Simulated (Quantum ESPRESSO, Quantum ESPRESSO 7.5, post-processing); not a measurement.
# BP(110), H on both faces: a series in the number of layers

Wanted: a table for BP(110), H on both faces against the number of layers, and what can be fitted to it.

Calculated with Quantum ESPRESSO 7.5; plane-wave DFT, PBE, GBRV ultrasoft pseudopotentials.

Report form: the programs' logs are mostly left out.

## Step 1: The structure

Symmetry: F-43m, No. 216, cubic system. Conventional cell: a = 4.550 Å, b = 4.550 Å, c = 4.550 Å, α = 90.00°, β = 90.00°, γ = 90.00°. Nearest to B lie 4 P at 1.97 Å. Nearest to P lie 4 B at 1.97 Å. Farther neighbours are not listed.

Set-up: All atoms relax in a periodic cell with 16 Å of vacuum in the starting cell; runs with a sawtooth field of 0 and 0.1 V/Å and a dipole correction follow on the relaxed atoms, and bands along a path. Fermi-Dirac smearing of 0.002 Ry. The slabs take the lattice constants of the bulk relaxed by the same program.

Members 5, 6, 7 and 8 took the same steps and show in the table alone.

## Step 2: Relaxing cell and ions of the reference

The bulk crystal is relaxed in cell and atoms; the members are built on its lattice constants.

ref.vc.in

```
&control
  prefix = 'ref.vc'
  outdir = './out'
  pseudo_dir = './pseudo'
  nstep = 40
  forc_conv_thr = 0.0003
  calculation = 'vc-relax'
/
&system
  ibrav = 0
  nat = 4
  ntyp = 2
  ecutwfc = 50
  ecutrho = 250
  occupations = 'smearing'
  smearing = 'fd'
  degauss = 0.002
/
&electrons
  conv_thr = 1e-09
  mixing_beta = 0.4
  electron_maxstep = 120
/
&ions
/
&cell
  press_conv_thr = 0.3
/
ATOMIC_SPECIES
  B   10.8100  b_pbe_v1.4.uspp.F.UPF
  P   30.9738  p_pbe_v1.5.uspp.F.UPF
CELL_PARAMETERS angstrom
  4.55000000000000 0.00000000000000 0.00000000000000
  0.00000000000000 3.21733585439879 0.00000000000000
  0.00000000000000 0.00000000000000 3.21733585439879
ATOMIC_POSITIONS crystal
  B   0.000000000000 0.000000000000 0.000000000000
  P   0.250000000000 0.500000000000 0.000000000000
  B   0.500000000000 0.500000000000 0.500000000000
  P   0.750000000000 0.000000000000 0.500000000000
K_POINTS automatic
  5 7 7 0 0 0
```

Command:

```console
$ OMP_NUM_THREADS=1 mpirun -n 4 pw.x -nk 4 -in ref.vc.in > ref.vc.out
```

The job ended after 13 s (4 MPI ranks of Arm Neoverse V2, shared host; peak memory 0.3 GiB; 53 s of CPU time).

Step by step:

| step | energy less that of the first step (eV) | largest force (eV/Å) | volume (Å³) |
| --- | --- | --- | --- |
| 1 | 0.0000 | 0.0001 | 47.10 |
| 2 | -0.0001 | 0.0000 | 47.01 |
| 3 | -0.0001 | 0.0000 | 46.99 |
| 4 | -0.0001 | 0.0000 | 46.99 |

| cell as run | before | after | change |
| --- | --- | --- | --- |
| a (Å) | 4.550 | 4.545 | -0.1 % |
| b (Å) | 3.217 | 3.215 | -0.1 % |
| c (Å) | 3.217 | 3.215 | -0.1 % |
| volume (Å³/atom) | 11.77 | 11.75 | -0.2 % |

 The last row is no step: it is a fresh SCF in the final cell with a new plane-wave basis, +0 meV from the row before.

This step gave:

* free energy: -597.9276 eV
* Fermi energy: 9.802 eV

## Step 3: Self-consistent run of the reference

A bulk run at that cell gives the reference energy and levels.

ref.bulk.in

```
&control
  prefix = 'ref.bulk'
  outdir = './out'
  pseudo_dir = './pseudo'
  calculation = 'scf'
  tprnfor = .true.
/
&system
  ibrav = 0
  nat = 4
  ntyp = 2
  ecutwfc = 40
  ecutrho = 200
  occupations = 'smearing'
  smearing = 'fd'
  degauss = 0.002
  nbnd = 12
/
&electrons
  conv_thr = 1e-09
  mixing_beta = 0.4
  electron_maxstep = 120
/
ATOMIC_SPECIES
  B   10.8100  b_pbe_v1.4.uspp.F.UPF
  P   30.9738  p_pbe_v1.5.uspp.F.UPF
CELL_PARAMETERS angstrom
  4.54541306200000 0.00000000000000 0.00000000000000
  0.00000000000000 3.21512276000000 0.00000000000000
  0.00000000000000 0.00000000000000 3.21512276000000
ATOMIC_POSITIONS crystal
  B   0.000000000000 0.000000000000 0.000000000000
  P   0.250000564000 0.500000000000 0.000000000000
  B   0.500000000000 0.500000000000 0.500000000000
  P   0.749999436000 0.000000000000 0.500000000000
K_POINTS automatic
  5 7 7 0 0 0
```

Command:

```console
$ OMP_NUM_THREADS=1 mpirun -n 4 pw.x -nk 4 -in ref.bulk.in > ref.bulk.out
```

It took 3.3 s on 4 MPI ranks; peak memory 0.25 GiB.

Numbers from this step:

| Property | Result |
| --- | --- |
| free energy | -597.9253 eV |
| Fermi energy | 9.674 eV |
| valence top, on the run's zero | 9.142 eV |
| conduction bottom, on the run's zero | 10.40 eV |
| gap by band count | 1.255 eV |

## Step 4: Relaxing the ions, 3 layers

What the set-up leaves free in this member is relaxed.

System of this step: BP(110), H on both faces, 3 layers. The cell holds 10 atoms: 4 H, 3 B and 3 P. Cell: a = 4.545 Å, b = 3.215 Å, c = 21.538 Å, α = 90.0°, β = 90.0°, γ = 90.0°. It derives from BP. Vacuum lies along c.

m0.relax.in

```
&control
  prefix = 'm0.relax'
  outdir = './out'
  pseudo_dir = './pseudo'
  nstep = 80
  forc_conv_thr = 0.0006
  calculation = 'relax'
/
&system
  ibrav = 0
  nat = 10
  ntyp = 3
  ecutwfc = 40
  ecutrho = 200
  occupations = 'smearing'
  smearing = 'fd'
  degauss = 0.002
/
&electrons
  conv_thr = 1e-08
  mixing_beta = 0.4
  electron_maxstep = 120
  mixing_mode = 'plain'
/
&ions
/
ATOMIC_SPECIES
  H   1.0080  h_pbe_v1.4.uspp.F.UPF
  B   10.8100  b_pbe_v1.4.uspp.F.UPF
  P   30.9738  p_pbe_v1.5.uspp.F.UPF
CELL_PARAMETERS angstrom
  4.54541306200000 0.00000000000000 0.00000000000000
  0.00000000000000 3.21512276000000 0.00000000000000
  0.00000000000000 0.00000000000000 21.53769084318572
ATOMIC_POSITIONS crystal
  H   0.431452941700 0.500000000000 0.371186360416
  H   0.847731797100 0.000000000000 0.379899691748
  B   0.000000000000 0.000000000000 0.425360550873
  P   0.250000000000 0.500000000000 0.425360550873
  B   0.500000000000 0.500000000000 0.500000000000
  P   0.750000000000 0.000000000000 0.500000000000
  B   0.000000000000 0.000000000000 0.574639449127
  P   0.250000000000 0.500000000000 0.574639449127
  H   0.847731797100 0.000000000000 0.620100308252
  H   0.431452941700 0.500000000000 0.628813639584
K_POINTS automatic
  4 6 1 0 0 0
```

Command:

```console
$ OMP_NUM_THREADS=1 mpirun -n 4 pw.x -nk 2 -in m0.relax.in > m0.relax.out
```

Run time: 2 min. Hardware: 4 MPI ranks; peak memory 0.68 GiB.

The steps of the relaxation:

| step | energy less that of the first step (eV) | largest force (eV/Å) |
| --- | --- | --- |
| 1 | 0.0000 | 0.9208 |
| 2 | -0.0387 | 0.4380 |
| 3 | -0.0612 | 0.4057 |
| 4 | -0.0749 | 0.2266 |
| 5 | -0.0799 | 0.1299 |
| 6 | -0.0818 | 0.1010 |
| 7 | -0.0834 | 0.1019 |
| 8 | -0.0848 | 0.1129 |
| 9 | -0.0859 | 0.0724 |
| 10 | -0.0863 | 0.0277 |
| 11 | -0.0864 | 0.0164 |
| 12 | -0.0864 | 0.0178 |
| 13 | -0.0864 | 0.0160 |
| 14 | -0.0865 | 0.0146 |

The atoms that moved most (Å):

| atom | dx | dy | dz | length |
| --- | --- | --- | --- | --- |
| H1 | -0.026 | 0.000 | 0.067 | 0.072 |
| H10 | -0.026 | 0.000 | -0.067 | 0.072 |
| P8 | -0.031 | 0.000 | -0.054 | 0.063 |
| P4 | -0.031 | 0.000 | 0.054 | 0.063 |
| H9 | 0.029 | 0.000 | 0.029 | 0.041 |
| H2 | 0.029 | 0.000 | -0.029 | 0.041 |
| B5 | 0.024 | 0.000 | 0.000 | 0.024 |
| P6 | 0.015 | 0.000 | 0.000 | 0.015 |

The relaxation lowers the energy by 9 meV an atom.

Numbers from this step:

| Property | Result |
| --- | --- |
| free energy | -960.4345 eV |
| Fermi energy | -0.9006 eV |

## Step 5: Ground state, 3 layers

A run with the dipole correction and no field is the reference.

m0.f0.in

```
&control
  prefix = 'm0.f0'
  outdir = './out'
  pseudo_dir = './pseudo'
  calculation = 'scf'
  tprnfor = .true.
  tefield = .true.
  dipfield = .true.
/
&system
  ibrav = 0
  nat = 10
  ntyp = 3
  ecutwfc = 40
  ecutrho = 200
  occupations = 'smearing'
  smearing = 'fd'
  degauss = 0.002
  edir = 3
  emaxpos = 0.97
  eopreg = 0.04
  eamp = 0.0
  nbnd = 18
/
&electrons
  conv_thr = 1e-09
  mixing_beta = 0.4
  electron_maxstep = 120
  mixing_mode = 'plain'
/
ATOMIC_SPECIES
  H   1.0080  h_pbe_v1.4.uspp.F.UPF
  B   10.8100  b_pbe_v1.4.uspp.F.UPF
  P   30.9738  p_pbe_v1.5.uspp.F.UPF
CELL_PARAMETERS angstrom
  4.54541306200000 0.00000000000000 0.00000000000000
  0.00000000000000 3.21512276000000 0.00000000000000
  0.00000000000000 0.00000000000000 21.53769084318572
ATOMIC_POSITIONS crystal
  H   0.425649178200 0.500000000000 0.374279953700
  H   0.854151379900 0.000000000000 0.378549645100
  B   0.002024960100 0.000000000000 0.425274286100
  P   0.243096123200 0.500000000000 0.427887210700
  B   0.505225108000 0.500000000000 0.500000000000
  P   0.753301086600 0.000000000000 0.500000000000
  B   0.002024960100 0.000000000000 0.574725713900
  P   0.243096123200 0.500000000000 0.572112789300
  H   0.854151379900 0.000000000000 0.621450354900
  H   0.425649178200 0.500000000000 0.625720046300
K_POINTS automatic
  4 6 1 0 0 0
```

Command:

```console
$ OMP_NUM_THREADS=1 mpirun -n 4 pw.x -nk 2 -in m0.f0.in > m0.f0.out
```

The job ended after 16 s (4 MPI ranks; peak memory 0.45 GiB; 65 s of CPU time).

This step gave:

| Quantity | Value |
| --- | --- |
| Fermi energy | -0.825 eV |
| dipole along the normal | 0 e·Å |
| valence top, on the run's zero | -1.501 eV |
| conduction bottom, on the run's zero | 0.9741 eV |
| gap by band count | 2.475 eV |

## Step 6: Electrostatic potential, 3 layers

plot_num = 11 writes the bare and Hartree potential, from which vacuum levels or, in a crystal, the mean potential are read.

m0.f0.pot.in

```
&inputpp
  prefix = 'm0.f0'
  outdir = './out'
  filplot = 'm0.f0.pot.dat'
  plot_num = 11
/
```

Command:

```console
$ OMP_NUM_THREADS=1 mpirun -n 4 pp.x -in m0.f0.pot.in > m0.f0.pot.out
```

The job ended after 0.91 s (4 MPI ranks; peak memory 0.11 GiB).

Read from the output:

| Item | Value |
| --- | --- |
| slope of the potential above | -1.36e-7 eV/Å |
| upper vacuum line continued to the top atoms, over the valence top | 4.700 eV |
| slope of the potential below | -1.62e-6 eV/Å |
| lower vacuum line continued to the bottom atoms, over the valence top | 4.700 eV |
| vacuum level at the upper face over the valence top of the mesh | 4.700 eV |
| vacuum level at the lower face over the valence top of the mesh | 4.700 eV |

Electrostatic potential energy of an electron, with the sawtooth; zero at the highest filled level of the SCF mesh. Potential energy, planar mean against z:

z (Å), potential energy, planar mean (eV) and a bar from the least value:
```
        0        4.7 ##############################
        1        4.7 ##############################
        2        4.7 ##############################
        3        4.7 ##############################
        4        4.7 ##############################
        5        4.7 ##############################
        6        4.7 ##############################
        7        4.5 ##############################
        8        1.3 #######################
        9      -10.2 
       10       -2.6 ###############
       11      -10.3 
       12       -8.1 ####
       13       -1.4 ##################
       14        3.8 ############################
       15        4.7 ##############################
       16        4.7 ##############################
       17        4.7 ##############################
       18        4.7 ##############################
       19        4.7 ##############################
       20        4.7 ##############################
       21        4.7 ##############################
```

## Step 7: SCF with pw.x, 3 layers: field 0.1 V/Å

The same atoms in a field; the change of the dipole measures the screening.

m0.f1.in is the input of step 5 with these lines changed:

```diff
@@ -1,3 +1,3 @@
 &control
-  prefix = 'm0.f0'
+  prefix = 'm0.f1'
   outdir = './out'
@@ -21,3 +21,3 @@
   eopreg = 0.04
-  eamp = 0.0
+  eamp = 0.00194469
   nbnd = 18
@@ -29,2 +29,3 @@
   mixing_mode = 'plain'
+  startingpot = 'file'
 /
```

Command:

```console
$ cp -r out/m0.f0.save out/m0.f1.save
$ OMP_NUM_THREADS=1 mpirun -n 4 pw.x -nk 2 -in m0.f1.in > m0.f1.out
```

Wall time 17 s (4 MPI ranks); peak memory 0.4 GiB; 67 s of CPU time.

Numbers from this step:

```
free energy                          : -960.4367 eV
Fermi energy                         : -0.8869 eV
dipole along the normal              : 0.04443 e·Å
valence top, on the run's zero       : -1.485 eV
conduction bottom, on the run's zero : 0.9889 eV
gap by band count                    : 2.474 eV
```

## Step 8: Potential by pp.x, 3 layers

m0.f1.pot.in

```
&inputpp
  prefix = 'm0.f1'
  outdir = './out'
  filplot = 'm0.f1.pot.dat'
  plot_num = 11
/
```

Command:

```console
$ OMP_NUM_THREADS=1 mpirun -n 4 pp.x -in m0.f1.pot.in > m0.f1.pot.out
```

It took 0.9 s on 4 MPI ranks; peak memory 0.11 GiB; 3.2 s of CPU time.

Read from the output:

* slope of the potential above: 0.10000 eV/Å
* upper vacuum line continued to the top atoms, over the valence top: 4.696 eV
* slope of the potential below: 0.10000 eV/Å
* lower vacuum line continued to the bottom atoms, over the valence top: 4.705 eV

Electrostatic potential energy of an electron, with the sawtooth; zero at the highest filled level of the SCF mesh. The potential energy, planar mean by z:

| z (Å) | potential energy, planar mean (eV) |
| --- | --- |
| 0 | 4.30 |
| 1 | 4.00 |
| 2 | 4.10 |
| 3 | 4.20 |
| 4 | 4.30 |
| 5 | 4.40 |
| 6 | 4.49 |
| 7 | 4.44 |
| 8 | 1.28 |
| 9 | -10.2 |
| 10 | -2.56 |
| 11 | -10.3 |
| 12 | -8.05 |
| 13 | -1.36 |
| 14 | 3.87 |
| 15 | 4.82 |
| 16 | 4.95 |
| 17 | 5.05 |
| 18 | 5.15 |
| 19 | 5.25 |
| 20 | 5.35 |
| 21 | 5.25 |

The slope in the vacuum is 0.100 eV/Å for an applied 0.10 V/Å, as it should be.

## Step 9: Response between 0 and 0.1 V/A, ions held, 3 layers

The polarisability follows from the two dipoles.

This step gave:

* change of slope in the vacuum: 0.10000 eV/Å
* polarisability a cell: 6.398 Å³
* sheet polarisability 4πα/A: 5.501 Å

The change of the potential energy, second field less first by z:

z (Å), change of the potential energy, second field less first (eV) and a bar from the least value:
```
        0     -0.400 #######
        1     -0.701 
        2     -0.601 ##
        3     -0.501 ####
        4     -0.401 #######
        5     -0.301 #########
        6     -0.202 ###########
        7     -0.106 #############
        8     -0.040 ###############
        9     -0.022 ###############
       10     -0.009 ###############
       11      0.004 ################
       12      0.014 ################
       13      0.029 ################
       14      0.065 #################
       15      0.150 ###################
       16      0.249 #####################
       17      0.349 #######################
       18      0.449 ##########################
       19      0.549 ############################
       20      0.649 ##############################
       21      0.547 ############################
```

## Step 10: Bands along a path, 3 layers

Bands along a path place the edges.

m0.bands.in is the input of step 7 with these lines changed:

```diff
@@ -1,7 +1,6 @@
 &control
-  prefix = 'm0.f1'
+  prefix = 'm0.bands'
   outdir = './out'
   pseudo_dir = './pseudo'
-  calculation = 'scf'
-  tprnfor = .true.
+  calculation = 'bands'
   tefield = .true.
@@ -21,11 +20,10 @@
   eopreg = 0.04
-  eamp = 0.00194469
-  nbnd = 18
+  eamp = 0.0
+  nbnd = 20
 /
 &electrons
-  conv_thr = 1e-09
+  conv_thr = 1e-07
   mixing_beta = 0.4
   electron_maxstep = 120
-  mixing_mode = 'plain'
-  startingpot = 'file'
+  mixing_mode = 'local-TF'
 /
@@ -50,3 +48,8 @@
   H   0.425649178200 0.500000000000 0.625720046300
-K_POINTS automatic
-  4 6 1 0 0 0
+K_POINTS crystal_b
+5
+  0.0000000000 0.0000000000 0.0000000000 10
+  0.5000000000 0.0000000000 0.0000000000 10
+  0.5000000000 0.5000000000 0.0000000000 10
+  0.0000000000 0.5000000000 0.0000000000 10
+  0.0000000000 0.0000000000 0.0000000000 1
```

Command:

```console
$ cp -r out/m0.f0.save out/m0.bands.save
$ cp out/m0.f0.xml out/m0.bands.xml
$ OMP_NUM_THREADS=1 mpirun -n 4 pw.x -nk 4 -in m0.bands.in > m0.bands.out
```

It took 54 s on 4 MPI ranks; peak memory 0.41 GiB; 3.6 min of CPU time.

This step gave:

```
dipole along the normal              : 0 e·Å
valence top, on the run's zero       : -1.500 eV
conduction bottom, on the run's zero : 0.9742 eV
gap by band count                    : 2.475 eV
```

Band numbers count within the set of bands kept for display. The electronic bands at the labelled points (eV, zero at the highest filled level of the SCF mesh; v1 is the highest filled band, c1 the lowest empty one):

| point | v4 | v3 | v2 | v1 | c1 | c2 | c3 | c4 |
| --- | --- | --- | --- | --- | --- | --- | --- | --- |
| Γ | -1.48 | -1.25 | -1.09 | 0.00 | 2.47 | 3.08 | 3.71 | 4.22 |
| halfway | -1.54 | -1.42 | -1.01 | -0.68 | 2.59 | 3.60 | 4.29 | 4.33 |
| X | -1.95 | -1.77 | -1.36 | -1.15 | 2.91 | 3.64 | 4.33 | 4.98 |
| halfway | -2.60 | -2.17 | -1.82 | -1.74 | 4.01 | 4.78 | 5.03 | 5.19 |
| S | -3.04 | -2.65 | -2.25 | -2.24 | 4.39 | 4.58 | 4.90 | 5.07 |
| halfway | -3.08 | -3.00 | -2.63 | -2.30 | 3.10 | 3.74 | 4.12 | 4.50 |
| Y | -3.72 | -3.35 | -2.87 | -2.36 | 2.90 | 2.95 | 3.20 | 4.09 |
| halfway | -3.40 | -2.55 | -2.04 | -1.37 | 2.79 | 3.74 | 3.96 | 4.56 |
| Γ | -1.48 | -1.25 | -1.09 | 0.00 | 2.47 | 3.08 | 3.71 | 4.22 |

Along this path the valence top lies at Γ and the conduction bottom at Γ.

## Step 11: Relaxing the ions, 4 layers

System of this step: BP(110), H on both faces, 4 layers. The cell holds 12 atoms: 4 H, 4 B and 4 P. Cell: a = 4.545 Å, b = 3.215 Å, c = 23.145 Å, α = 90.0°, β = 90.0°, γ = 90.0°. It derives from BP. Vacuum lies along c.

m1.relax.in

```
&control
  prefix = 'm1.relax'
  outdir = './out'
  pseudo_dir = './pseudo'
  nstep = 80
  forc_conv_thr = 0.0006
  calculation = 'relax'
/
&system
  ibrav = 0
  nat = 12
  ntyp = 3
  ecutwfc = 40
  ecutrho = 200
  occupations = 'smearing'
  smearing = 'fd'
  degauss = 0.002
/
&electrons
  conv_thr = 1e-08
  mixing_beta = 0.4
  electron_maxstep = 120
  mixing_mode = 'plain'
/
&ions
/
ATOMIC_SPECIES
  H   1.0080  h_pbe_v1.4.uspp.F.UPF
  B   10.8100  b_pbe_v1.4.uspp.F.UPF
  P   30.9738  p_pbe_v1.5.uspp.F.UPF
CELL_PARAMETERS angstrom
  4.54541306200000 0.00000000000000 0.00000000000000
  0.00000000000000 3.21512276000000 0.00000000000000
  0.00000000000000 0.00000000000000 23.14525222318571
ATOMIC_POSITIONS crystal
  H   0.431452941700 0.500000000000 0.345405485270
  H   0.847731797100 0.000000000000 0.353513629205
  B   0.000000000000 0.000000000000 0.395816988869
  P   0.250000000000 0.500000000000 0.395816988869
  B   0.500000000000 0.500000000000 0.465272329623
  P   0.750000000000 0.000000000000 0.465272329623
  B   0.000000000000 0.000000000000 0.534727670377
  P   0.250000000000 0.500000000000 0.534727670377
  B   0.500000000000 0.500000000000 0.604183011131
  P   0.750000000000 0.000000000000 0.604183011131
  H   0.347731797100 0.500000000000 0.646486370795
  H   0.931452941700 0.000000000000 0.654594514730
K_POINTS automatic
  4 6 1 0 0 0
```

Command:

```console
$ OMP_NUM_THREADS=1 mpirun -n 4 pw.x -nk 2 -in m1.relax.in > m1.relax.out
```

Run time: 3.1 min. Hardware: 4 MPI ranks; peak memory 0.72 GiB; 13 min of CPU time.

Relaxation path:

| step | energy less that of the first step (eV) | largest force (eV/Å) |
| --- | --- | --- |
| 1 | 0.0000 | 0.7804 |
| 2 | -0.0325 | 0.3833 |
| 3 | -0.0487 | 0.3411 |
| 4 | -0.0587 | 0.1837 |
| 5 | -0.0635 | 0.1589 |
| 6 | -0.0665 | 0.1173 |
| 7 | -0.0683 | 0.0728 |
| 8 | -0.0692 | 0.0553 |
| 9 | -0.0697 | 0.0450 |
| 10 | -0.0701 | 0.0453 |
| 11 | -0.0705 | 0.0343 |
| 12 | -0.0707 | 0.0242 |
| 13 | -0.0708 | 0.0125 |

The atoms that moved most (Å):

| atom | dx | dy | dz | length |
| --- | --- | --- | --- | --- |
| H1 | -0.040 | 0.000 | 0.055 | 0.069 |
| H12 | -0.040 | 0.000 | -0.055 | 0.069 |
| P4 | -0.029 | 0.000 | 0.056 | 0.063 |
| P10 | -0.029 | 0.000 | -0.056 | 0.063 |
| H11 | 0.022 | 0.000 | 0.017 | 0.028 |
| H2 | 0.022 | 0.000 | -0.017 | 0.028 |
| B5 | 0.018 | 0.000 | 0.000 | 0.018 |
| B7 | 0.018 | 0.000 | 0.000 | 0.018 |

The relaxation lowers the energy by 6 meV an atom.

Numbers from this step:

```
free energy  : -1259.4065 eV
Fermi energy : 0.7269 eV
```

## Step 12: Self-consistent run, 4 layers

m1.f0.in

```
&control
  prefix = 'm1.f0'
  outdir = './out'
  pseudo_dir = './pseudo'
  calculation = 'scf'
  tprnfor = .true.
  tefield = .true.
  dipfield = .true.
/
&system
  ibrav = 0
  nat = 12
  ntyp = 3
  ecutwfc = 40
  ecutrho = 200
  occupations = 'smearing'
  smearing = 'fd'
  degauss = 0.002
  edir = 3
  emaxpos = 0.97
  eopreg = 0.04
  eamp = 0.0
  nbnd = 22
/
&electrons
  conv_thr = 1e-09
  mixing_beta = 0.4
  electron_maxstep = 120
  mixing_mode = 'plain'
/
ATOMIC_SPECIES
  H   1.0080  h_pbe_v1.4.uspp.F.UPF
  B   10.8100  b_pbe_v1.4.uspp.F.UPF
  P   30.9738  p_pbe_v1.5.uspp.F.UPF
CELL_PARAMETERS angstrom
  4.54541306200000 0.00000000000000 0.00000000000000
  0.00000000000000 3.21512276000000 0.00000000000000
  0.00000000000000 0.00000000000000 23.14525222318571
ATOMIC_POSITIONS crystal
  H   0.422603000900 0.500000000000 0.347801621900
  H   0.852632845400 0.000000000000 0.352783514700
  B   0.003138955200 0.000000000000 0.395915835600
  P   0.243600115200 0.500000000000 0.398220853400
  B   0.504027617800 0.500000000000 0.465263477900
  P   0.753182204400 0.000000000000 0.465172298500
  B   0.004027617800 0.000000000000 0.534736522100
  P   0.253182204400 0.500000000000 0.534827701500
  B   0.503138955200 0.500000000000 0.604084164400
  P   0.743600115200 0.000000000000 0.601779146600
  H   0.352632845400 0.500000000000 0.647216485300
  H   0.922603000900 0.000000000000 0.652198378100
K_POINTS automatic
  4 6 1 0 0 0
```

Command:

```console
$ OMP_NUM_THREADS=1 mpirun -n 4 pw.x -nk 2 -in m1.f0.in > m1.f0.out
```

It took 24 s on 4 MPI ranks; peak memory 0.44 GiB; 94 s of CPU time.

Numbers from this step:

* free energy: -1259.4064 eV
* dipole along the normal: -4.16e-5 e·Å
* valence top, on the run's zero: -0.6046 eV
* conduction bottom, on the run's zero: 1.519 eV
* gap by band count: 2.124 eV

[end of part 1 of 2]

[Logs are printed without paths, hosts, clocks, repeated set-up lines and the standing remarks that a program may print on its own settings, such as how far it seeks lower states.]

[Hosts, paths, dates, database ids (printed as entryN), source tags and the programs' standing remarks are cut or masked in the printed files.]

[Maps of the electrostatic potential energy from the unnamed code leave out the sawtooth potential of an applied field or a dipole correction, so their vacuum need not be flat; planar profiles and work functions include it.]
